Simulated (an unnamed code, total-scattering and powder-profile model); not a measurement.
## Reading a pair distribution function

The sample is crystalline CaAl2Pb2. Simulated PDF in the usual small-box form: Gaussian pair peaks weighted by bi bj/⟨b⟩² (atomic numbers for X-rays), the baseline −4πρ₀r, resolution damping and a Fourier cut at Qmax. Settings: X-ray weights (bi = Z), Uiso Pb 0.0043, Ca 0.0053, Al 0.0077 Å², Qmax 22 Å⁻¹, Qdamp 0.045 Å⁻¹, Qbroad 0.02 Å⁻¹, δ₂ 0 Å², r up to 10.0 Å.

```text
 0.90  -0.44   1.00  -0.45   1.10  -0.44   1.20  -0.58
 1.30  -0.57   1.40  -0.58   1.50  -0.73   1.60  -0.69
 1.70  -0.73   1.80  -0.86   1.90  -0.80   2.00  -0.88
 2.10  -1.00   2.20  -0.92   2.30  -1.03   2.40  -1.12
 2.50  -1.02   2.60  -1.04   2.70  -0.41   2.80   0.89
 2.90   0.95   3.00  -0.12   3.10  -0.06   3.20   1.07
 3.30   1.05   3.40  -0.52   3.50  -1.59   3.60  -1.48
 3.70  -1.56   3.80  -1.67   3.90  -1.28   4.00  -1.51
 4.10  -1.85   4.20  -1.57   4.30  -1.96   4.40  -0.48
 4.50   6.14   4.60  11.67   4.70   9.08   4.80   2.70
 4.90  -0.86   5.00  -1.89   5.10  -2.29   5.20  -1.90
 5.30  -0.67   5.40   0.56   5.50   0.83   5.60   0.06
 5.70  -1.10   5.80  -2.04   5.90  -2.44   6.00  -2.42
 6.10  -2.41   6.20  -2.27   6.30  -1.35   6.40   0.77
 6.50   2.99   6.60   3.02   6.70   0.49   6.80  -2.02
 6.90  -2.54   7.00  -1.56   7.10  -0.28   7.20   0.51
 7.30  -0.08   7.40  -1.90   7.50  -2.51   7.60  -1.45
 7.70  -1.12   7.80   0.62   7.90   6.51   8.00   9.49
 8.10   4.19   8.20  -1.76   8.30  -2.70   8.40  -2.00
 8.50  -1.69   8.60  -2.21   8.70  -3.19   8.80  -0.73
 8.90   4.04   9.00   5.09   9.10   3.54   9.20   2.62
 9.30   0.30   9.40  -2.58   9.50  -2.40   9.60  -0.53
 9.70   0.11   9.80  -0.65   9.90  -2.05  10.00  -3.18
```
(pairs of r in Å and G in Å⁻²)

Q: Which pairs make the first peaks, at what distances and how many?

| maximum (Å) | G (Å⁻²) | heaviest pairs near it |
| --- | --- | --- |
| 2.85 | 1.2 | Pb–Al 2.852 to 2.895 Å, 4 per Pb on average |
| 3.25 | 1.3 | Pb–Ca 3.247 Å, 3 per Pb on average |

Weights bi bj/⟨b⟩² an atom pair: Pb–Pb 3.81, Pb–Ca 0.93, Pb–Al 0.60, Ca–Ca 0.23, Ca–Al 0.15, Al–Al 0.10.

Further pairs under 3.3 Å, not among the heaviest above: Al–Al 3.240 Å, 3 per Al.

Below the shortest distance G follows −4πρ₀r with ρ₀ = 0.0356 Å⁻³, a slope of -0.447 Å⁻³. The cut at Qmax adds ripples of period 2π/Qmax = 0.29 Å.

The structure:

Space group P-3m1 (no. 164), a = 4.6006 Å, c = 7.6706 Å.

```csv
site,atom,x,y,z
2d,Pb,2/3,1/3,0.7564
1a,Ca,0,0,0
2d,Al,2/3,1/3,0.3790
```

The structure is made up (other elements in a known structure type) and was relaxed with DFT (PBE) in that symmetry; it need not be stable.

The run (unnamed code, cell relaxation, PBE, CaAl2Pb2, 5 atoms, k-mesh 7×7×4, cutoff 420 eV) took 10 s on 4 threads of Arm Neoverse V2, shared host.

[Logs are printed without paths, hosts, clocks, repeated set-up lines and the standing remarks that a program may print on its own settings, such as how far it seeks lower states.]

[A formula made up here can match a known compound.]
